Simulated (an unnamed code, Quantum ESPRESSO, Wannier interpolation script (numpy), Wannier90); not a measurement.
# 1T MoClI monolayer: Hall conductivities by two programs, part 2 of 3

Aim: run one cell of 1T MoClI monolayer through two programs and see how far the Hall conductivities agree.

unnamed code, and Quantum ESPRESSO with Wannier90; PBE with U = 1 eV on Mo, plane waves, spinors with spin–orbit coupling; Wannier interpolation.

So far. Step 4 (SCF on spinors, the unnamed code): The run ends ferromagnetic, in the typed pattern. Step 5 (Topological invariants): A finite Chern number means a quantised Hall conductance where the Fermi energy lies in the gap. But these bands overlap the next ones in energy by 0.87 eV, so the system conducts: the index belongs to the lowest 28 bands, and no quantised response follows.

### 7. Berry-phase sums

Level of this step: Wannier interpolation of PBE+U plane-wave DFT on spinors with spin-orbit coupling, norm-conserving fully relativistic potentials; rigid bands, intrinsic parts; majority spin along the axis (Wannier interpolation script (numpy)).

Now the model is summed over the zone. Several meshes show the convergence; the finer ones use the symmetry of the state to skip equivalent points.

A script picks the subspace from the projections, lowers the spread by a short descent, and takes spin and orbital operators from the orthonormalised projections. Pairs of states closer than 0.02 eV are damped in the spin and orbital sums (the key broadening serves the optics alone). Meshes are rounded to multiples of the Wannier mesh, and the results are averaged over the point group, which imposes its zeros and equalities. The tops of the windows are set anew from the energies on the Wannier mesh. The cell holds 16.1 Å along the normal, vacuum included. Logs give S/cm of that cell; tables and results give the sheet's conductance, and components with a current or field along the normal have no meaning. The axis is that of the majority spin, which the programs print as a positive magnetization.

Contents of berry.in:

```
seed = w
model = projections
fermi_energy = 1.23077
temperature = 300
threads = 4
electrons = 20
moments = 0.000 -0.000 1.391  0.000 -0.000 0.060  0.000 -0.000 0.016
meshes = 48 48 1  104 104 1  160 160 1
reduce_mesh = true
outer_window = -16.18 10.91
frozen_window = -16.18 3.42
subspace_iterations = 15
spread_steps = 150
start = atomic
broadening = 0.05
plane = -0.5 -0.5 -0.0  1 0 0  0 1 0
plane_points = 61
node_window = 0.2
node_mesh = 14
tight_binding_limit = true
bands_file = bands.tsv
path = 0 0 0  0.5 0 0  0.33333333 0.33333333 0  0 0 0
check_window = 1.5
```

Started as:

```sh
python berry.py berry.in
```

The log of the run:

```text
Wannier interpolation of Berry-phase quantities

 bands 62, functions 28, k-points 16 (4 4 1), neighbours 8
 states in the outer window: 50 to 53; frozen: 25 to 27
 subspace: Omega_I = 36.0860 A^2 after 15 iterations; least singular value of the projections 3.59e-01; spread descent 150 steps; share on the trial orbitals 0.9762
 total spread 42.3449 A^2
   n      centre (A)                     spread (A^2)
   1    0.0000    0.0000    9.0149     3.1587
   2    0.0000   -0.0012    8.9465     3.0512
   3   -0.0001   -0.0057    8.0842     1.4995
   4    0.0001   -0.0381    8.0834     1.7576
   5    0.0000    0.0200    8.1174     1.5129
   6    0.0003    0.0225    8.1188     1.5882
[...]
sums are averaged over 6 operations of the point group (3 with time reversal)
 Fermi level of the model for 20 electrons at 300 K: 1.2374 eV (+7 meV from the typed one)

 bands on the path within 1.5 eV of the Fermi level: miss against the run's own, r.m.s. 19.5 meV, largest 76 meV (602 levels)
 model ready after 3 s

 anomalous Hall conductivity at the Fermi level (S/cm)
   mesh            T = 0: yz          zx          xy    |  T: yz          zx          xy       seconds   points summed
   48   48    1          0.0         0.0       -92.2  |         0.0         0.0       -88.2       0.8      2304
  104  104    1          0.0         0.0       -77.8  |         0.0         0.0       -89.2       0.8      2016
  160  160    1          0.0         0.0       -89.5  |         0.0         0.0       -89.6       1.7      4592
 mesh 48 48 1: spin Hall z:xy x:yz y:zx     -42.2      -1.8      -3.5; orbital      82.7     -73.1     -79.5; Nernst   0.000   0.000  -0.247
 mesh 104 104 1: spin Hall z:xy x:yz y:zx     -42.5      -1.8      -3.5; orbital      84.7     -73.1     -78.2; Nernst   0.000   0.000  -0.217
 mesh 160 160 1: spin Hall z:xy x:yz y:zx     -42.7      -1.8      -3.5; orbital      85.0     -73.1     -78.6; Nernst   0.000   0.000  -0.215
 without the off-diagonal position elements, mesh 104 104 1, at T:         0.0         0.0       -90.0
 largest part removed by the averaging on the shifted mesh 48 48 1 (noise of model and mesh): ahc 0, shc 1, ohc 7

 at the Fermi level, T = 300 K: states below 20.000, density of states 0.935 /eV a cell
 anomalous Nernst conductivity yz zx xy (A/(m K)):     0.000     0.000    -0.215
 plasma energies xx yy zz (eV):    1.537    1.537    0.000
 spin moment of the model (muB):    0.000    0.000    1.998
 orbital moment about the atoms (muB):   0.0000   0.0000   0.0660
 spin Hall conductivity ((hbar/e) S/cm); rows current, columns field
   x         1.2        0.0        0.0
             0.0       -1.2       -1.8
             0.0        3.5        0.0
   y         0.0       -1.2        1.8
            -1.2        0.0        0.0
            -3.5        0.0        0.0
   z         0.0      -42.7        0.0
            42.7        0.0        0.0
             0.0        0.0        0.0
 orbital (atom-centred) Hall conductivity ((hbar/e) S/cm); rows current, columns field
   x        85.2        0.0        0.0
             0.0      -85.2      -73.1
             0.0       78.6        0.0
   y         0.0      -85.2       73.1
           -85.2        0.0        0.0
           -78.6        0.0        0.0
   z         0.0       85.0        0.0
           -85.0        0.0        0.0
             0.0        0.0        0.0
 Berry curvature dipole D_ab:   0.0000   0.0001   0.0000  -0.0001   0.0000   0.0000   0.0000   0.0000   0.0000

[...]
curvature map on 61 x 61 points: largest |Omega| x y z (A^2)        1.2        1.3      118.0

 touching points of neighbouring bands within 0.2 eV: 0 found (0 s; the search isn't exhaustive)
    k (fractional)              lower band  E-EF (eV)  Chern number

 done after 8 s
```

It took 8.2 s on 4 threads of Arm Neoverse V2, shared host; peak memory 0.14 GiB; 20 s of CPU time.

The model follows the run's bands within 1.5 eV of the Fermi energy to 20 meV r.m.s. and 76 meV at worst, inside the 50 and 400 meV that were set as limits.

On the meshes from coarse to fine the Hall conductance at 300 K reads -0.367, -0.371 and -0.373 e²/h. The last step changes it by under 1 %, so at the Fermi energy the sum has settled for this model.

On the meshes from coarse to fine the spin Hall component z:xy at 300 K reads -0.176, -0.177 and -0.178 (hbar/e) e²/h. The last step changes it by under 1 %, so at the Fermi energy the sum has settled for this model.

T = 300 K, mesh [160, 160, 1]. The anomalous Hall conductivity, xy by shift of the Fermi energy, zero at the neutral filling:

| shift of the Fermi energy (eV) | anomalous Hall conductivity, xy (e²/h) |
| --- | --- |
| -1.50 | 0.183 |
| -1.35 | 0.572 |
| -1.20 | 0.115 |
| -1.05 | 0.155 |
| -0.95 | 0.007 |
| -0.80 | -0.003 |
| -0.65 | -0.009 |
| -0.50 | -0.02 |
| -0.35 | -0.278 |
| -0.20 | -0.134 |
| -0.05 | -0.441 |
| 0.00 | -0.373 |
| 0.05 | -0.319 |
| 0.20 | -0.343 |
| 0.35 | -0.508 |
| 0.50 | -0.505 |
| 0.65 | -1.09 |
| 0.80 | -0.06 |
| 0.95 | 0.016 |
| 1.05 | -0.944 |
| 1.20 | -0.177 |
| 1.35 | -0.082 |
| 1.50 | 0.416 |

T = 300 K, mesh [160, 160, 1]. The spin Hall conductivity, z:xy by shift of the Fermi energy, zero at the neutral filling:

```csv
shift of the Fermi energy (eV),"spin Hall conductivity, z:xy ((hbar/e) e²/h)"
-1.50,-0.087
-1.40,-0.21
-1.30,-0.268
-1.20,-0.077
-1.10,-0.184
-1.00,-0.02
-0.90,0.001
-0.80,0
-0.65,-0.005
-0.55,-0.008
-0.45,-0.032
-0.35,-0.137
-0.25,-0.08
-0.15,-0.122
-0.05,-0.209
0.00,-0.178
0.05,-0.154
0.15,-0.154
0.25,-0.194
0.35,-0.254
0.45,-0.277
0.55,-0.313
0.65,-0.599
0.80,-0.751
0.90,-0.902
1.00,-0.052
1.10,0.395
1.20,0.146
1.30,-0.147
1.40,-0.069
1.50,0.019
```

### 8. The state with spin–orbit coupling, Quantum ESPRESSO

The second program starts from the same cell and the same pattern of moments (typed as fractions of the valence charge, somewhat larger).

Starting order: parallel moments, majority spin along (0.00, 0.00, 1.00).

Contents of scf.in:

```
&control
  calculation = 'scf', prefix = 'w', outdir = './tmp', pseudo_dir = './pseudo'
/
&system
  ibrav = 0, nat = 3, ntyp = 3
  ecutwfc = 68
  occupations = 'smearing', smearing = 'fd', degauss = 0.003675
  nbnd = 39
  noncolin = .true., lspinorb = .true.
  starting_magnetization(1) = 0.214, angle1(1) = 0.0000, angle2(1) = 0.0000
/
&electrons
  conv_thr = 1e-09, mixing_beta = 0.4, mixing_mode = 'plain', electron_maxstep = 100
/
CELL_PARAMETERS angstrom
 3.81672410 0.00000000 0.00000000
 -1.90836205 3.30538003 -0.00000000
 0.00000000 -0.00000000 16.13000000
ATOMIC_SPECIES
 Mo 1.0 Mo.upf
 Cl 1.0 Cl.upf
 I 1.0 I.upf
ATOMIC_POSITIONS crystal
 Mo -0.00000000 -0.00000000 0.50690202
 Cl 0.33333333 0.66666667 0.59064569
 I 0.66666667 0.33333333 0.40245229
K_POINTS automatic
 6 6 1 0 0 0
HUBBARD ortho-atomic
 U Mo-4d 1.0
```

Started as:

```sh
OMP_NUM_THREADS=1 mpirun -n 4 pw.x -nk 4 -in scf.in > scf.out
```

The log of the run:

```text
[excerpt: banner, timings and solver notes left out]
Program PWSCF v.7.5 starts
     bravais-lattice index     =            0
     lattice parameter (alat)  =       7.2126  a.u.
     unit-cell volume          =    1373.2295 (a.u.)^3
     number of atoms/cell      =            3
     number of atomic types    =            3
     number of electrons       =        28.00
     number of Kohn-Sham states=           39
[...]
Note: The following floating-point exceptions are signalling: IEEE_UNDERFLOW_FLAG
Note: The following floating-point exceptions are signalling: IEEE_UNDERFLOW_FLAG
Note: The following floating-point exceptions are signalling: IEEE_UNDERFLOW_FLAG
Note: The following floating-point exceptions are signalling: IEEE_UNDERFLOW_FLAG
Note: The following floating-point exceptions are signalling: IEEE_UNDERFLOW_FLAG
Note: The following floating-point exceptions are signalling: IEEE_UNDERFLOW_FLAG
[key lines of the parts left out:]
total magnetization       =    -0.00     0.00     2.00 Bohr mag/cell
!    total energy              =    -199.17307030 Ry
the Fermi energy is     1.2393 ev
convergence has been achieved in  17 iterations
```

This step gave:

```
Fermi energy           : 1.239 eV
magnetization          : 0, 0, 2 μB
absolute magnetization : 2.07 μB
```

The run ends ferromagnetic, in the typed pattern.

### 9. Non-self-consistent run

This interface needs every point of a uniform mesh, without symmetry, and many empty states for the outer window.

Contents of nscf.in:

```
&control
  calculation = 'nscf', prefix = 'w', outdir = './tmp', pseudo_dir = './pseudo', verbosity = 'low'
/
&system
  ibrav = 0, nat = 3, ntyp = 3
  ecutwfc = 68
  occupations = 'smearing', smearing = 'fd', degauss = 0.003675
  nbnd = 102
  noncolin = .true., lspinorb = .true.
  starting_magnetization(1) = 0.214, angle1(1) = 0.0000, angle2(1) = 0.0000
  nosym = .true., noinv = .true.
/
&electrons
  conv_thr = 1e-09, mixing_beta = 0.4, mixing_mode = 'plain', electron_maxstep = 100, diago_full_acc = .true.
/
CELL_PARAMETERS angstrom
 3.81672410 0.00000000 0.00000000
 -1.90836205 3.30538003 -0.00000000
 0.00000000 -0.00000000 16.13000000
ATOMIC_SPECIES
 Mo 1.0 Mo.upf
 Cl 1.0 Cl.upf
 I 1.0 I.upf
ATOMIC_POSITIONS crystal
 Mo -0.00000000 -0.00000000 0.50690202
 Cl 0.33333333 0.66666667 0.59064569
 I 0.66666667 0.33333333 0.40245229
K_POINTS crystal
16
 0.0000000000 0.0000000000 0.0000000000 0.06250000
 0.0000000000 0.2500000000 0.0000000000 0.06250000
 0.0000000000 0.5000000000 0.0000000000 0.06250000
 ... (the rest of the uniform mesh)
HUBBARD ortho-atomic
 U Mo-4d 1.0
```

Started as:

```sh
OMP_NUM_THREADS=1 mpirun -n 4 pw.x -nk 4 -in nscf.in > nscf.out
```

The log of the run:

```text
[excerpt: banner, timings and solver notes left out]
[banner, memory and clock lines left out]
     bravais-lattice index     =            0
     lattice parameter (alat)  =       7.2126  a.u.
     unit-cell volume          =    1373.2295 (a.u.)^3
     number of atoms/cell      =            3
     number of atomic types    =            3
     number of electrons       =        28.00
     number of Kohn-Sham states=          102
     kinetic-energy cutoff     =      68.0000  Ry
     charge density cutoff     =     272.0000  Ry
[...]
11.6142  11.6700  11.8351  11.9087  12.2530  12.3176  12.4770  12.6351
    13.7238  13.8031  13.9532  14.0284  14.1274  14.2930  14.6045  14.7179
    15.0340  15.1313  15.3598  15.4818  15.5164  15.5911  15.7145  15.7947
    16.3999  16.5307  16.7014  16.8351  17.2483  17.3934  17.8388  17.9710
    17.9951  18.0767  18.4164  18.5790  18.8846  18.9681
     the Fermi energy is     1.4005 ev
     (compare with:     1.2393 eV, computed in scf)
     XML data file, pseudopotentials, collected wavefunctions
     Hubbard U routines
     Hubbard U routines
```

### 10. Overlaps, projections and spin matrices

Overlaps between neighbouring points give spreads and the position operator; the spin matrices serve the spin current.

Contents of pw2wan.in:

```
&inputpp
  outdir = './tmp', prefix = 'w', seedname = 'w'
  write_mmn = .true., write_amn = .true., write_spn = .true., spn_formatted = .true.
/
```

Started as:

```sh
OMP_NUM_THREADS=1 mpirun -n 4 pw2wannier90.x -in pw2wan.in > pw2wannier90.out
```

The log of the run:

```text
[excerpt: banner, timings and solver notes left out]
[banner, memory and clock lines left out]
     Reading nscf_save data
     ./tmp/w.save/
     IMPORTANT: XC functional enforced from input :
     Exchange-correlation= PBE
                           (   1   4   3   4   0   0   0)
     Any further DFT definition will be discarded
     Please, verify this is what you really want
     Reading collected, re-writing distributed wavefunctions
      Spin CASE ( non-collinear )
  Wannier mode is: standalone
  -----------------
  *** Reading nnkp
  -----------------
[...]
0.000000   -0.000000    2.142229  2  1  1    1.000000
[... cut ...]
  *** Compute  A projections
  Number of local k points =       16
  AMN calculated
  ---------------
  *** Compute  M
  ---------------
  Number of local k points =       16
  MMN calculated
  ------------------
  *** Compute  Spin
  ------------------
  Number of local k points =       16
  SPIN calculated
  *** Orbital terms are not computed
  *** SHC terms are not computed
  ----------------
  *** Write bands
  ----------------
  *** Plot info is not printed
  *** Parity info is not printed
  ------------
  *** Stop pp
  ------------
     Internal routines:
     Internal routines:
```

### 11. Wannier90

Wannier90 first disentangles the subspace, then fixes the gauge.

Contents of w.win:

```
num_wann = 28
num_bands = 94
exclude_bands = 1-8
dis_win_max = 18.09
dis_froz_max = 3.42
dis_num_iter = 200
dis_conv_tol = 1e-7
dis_mix_ratio = 0.8
num_iter = 200
conv_tol = 1e-6
conv_window = 4
num_print_cycles = 50
guiding_centres = true
spinors = true
spn_formatted = true
write_u_matrices = true
begin projections
f=-0.000000,-0.000000,0.506902:s;d
f=0.333333,0.666667,0.590646:s;p
f=0.666667,0.333333,0.402452:s;p
end projections
begin unit_cell_cart
ang
 3.81672410 0.00000000 0.00000000
 -1.90836205 3.30538003 -0.00000000
 0.00000000 -0.00000000 16.13000000
end unit_cell_cart
begin atoms_frac
Mo -0.00000000 -0.00000000 0.50690202
Cl 0.33333333 0.66666667 0.59064569
I 0.66666667 0.33333333 0.40245229
end atoms_frac
mp_grid = 4 4 1
begin kpoints
 0.0000000000 0.0000000000 0.0000000000
 0.0000000000 0.2500000000 0.0000000000
 0.0000000000 0.5000000000 0.0000000000
 ... (the rest of the uniform mesh)
end kpoints
```

Started as:

```sh
OMP_NUM_THREADS=1 mpirun -n 4 wannier90.x w > wannier90.out
```

The log of the run:

```text
[excerpt: banners, tables of k-points and intermediate centres left out]
                                    SYSTEM
                                    ------
                              Lattice Vectors (Ang)
                    a_1     3.816724   0.000000   0.000000
                    a_2    -1.908362   3.305380  -0.000000
                    a_3     0.000000  -0.000000  16.130000
                   Unit Cell Volume:     203.49162  (Ang^3)
                        Reciprocal-Space Vectors (Ang^-1)
                    b_1     1.646225   0.950448   0.000000
[...]
 All done: wannier90 exiting
```

Wannier90's subspace iteration was stopped at its cap, which is common practice; the check of the interpolation is the first test of the model.

This step gave:

| Item | Value |
| --- | --- |
| gauge-invariant spread | 33.80 Å² |
| diagonal spread | 0.07978 Å² |
| off-diagonal spread | 5.307 Å² |
| total spread | 39.19 Å² |

Interpolated by postw90 (geninterp) along a path through the zone, the model misses the run's bands near the Fermi energy by 20 meV r.m.s. (91 meV at most).

[end of part 2 of 3]

[Logs and program files are shortened in this print: banners, set-up blocks, solver, clock and traceback lines can be left out without a mark of their own.]

[Logs are printed without paths, hosts, clocks, repeated set-up lines and the standing remarks that a program may print on its own settings, such as how far it seeks lower states.]

[Hosts, paths, dates, database ids (printed as entryN), source tags and the programs' standing remarks are cut or masked in the printed files.]

[Where a cell is said to come from a database of computed structures, the database is the Materials Project.]

[Lattice constants of own cells that a recipe calls measured were typed without a cited source.]
